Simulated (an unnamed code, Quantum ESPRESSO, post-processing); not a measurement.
Computed results, one entry a study.

## Ballistic transmission: vacuum gap of 7.0 Å between two Pb(100) faces

The cell holds 12 atoms: 12 Pb. Cell: a = 3.557 Å, b = 3.557 Å, c = 34.665 Å, α = 90.0°, β = 90.0°, γ = 90.0°. It derives from Pb. Regions: left lead, 6 atoms (6 Pb); right lead, 6 atoms (6 Pb). The structure is stacked along c, and the current runs across the ab planes.

| Item | Value |
| --- | --- |
| method | plane-wave DFT, PBEsol, GBRV ultrasoft pseudopotentials (and 3 further levels or steps) |
| program | Quantum ESPRESSO 7.5, the unnamed code and post-processing |
| settings of one run | cutoff 40 Ry, smearing, Marzari-Vanderbilt smearing, smearing width 0.01 Ry, SCF threshold 1.00e-7 Ry, gbrv-pbesol-1.5 potentials, 7×7×1 k-mesh, mpi ranks 4, pools 2, omp threads 1 |
| notes | unnamed code finds a step of 57 meV across the lead’s period inside the junction cell: the lead is too short to be bulk-like, which bears on both codes. Points with over 2.5 times the mean carry 33 % of T, so the mean leans on few points, and the mesh was not tested. The geometry is as built, not relaxed, and the leads are short. Semilocal functionals lack the image potential in a vacuum gap. Spin-orbit coupling is left out; depending on the atoms that carry the levels of interest, it can split and shift them by tenths of an eV to an eV or more. |
| conductance from T at the Fermi level, a cell (G₀ = 2e²/h) | 0.00552 G₀ |
| conductance per area | 3.38 S/μm² |
| lead channels per spin | 1.63 |
| the same conductance by the unnamed code | 0.00533 G₀ |

The junction conducts 0.00552 G₀ a cell at the Fermi level (PBEsol, GBRV ultrasoft). At the Fermi level the junction passes 0.34 % of what the leads offer, the tunnelling regime.

Wall times in the study that this comes from, which may hold more runs than are used here (PBEsol, Pb, 12 atoms), on shared hosts:

| program | run | k-mesh | cutoff | hardware | wall time |
| --- | --- | --- | --- | --- | --- |
| unnamed code | SCF and transmission | 7×7×1 | 420 eV | 4 threads of Arm Neoverse V1 | 30 s |

Each time is that of one step. Some steps read the files of earlier runs, which need not all be listed here.

[Hosts, paths, dates, database ids (printed as entryN), source tags and the programs' standing remarks are cut or masked in the printed files.]

[Maps of the electrostatic potential energy from the unnamed code leave out the sawtooth potential of an applied field or a dipole correction, so their vacuum need not be flat; planar profiles and work functions include it.]
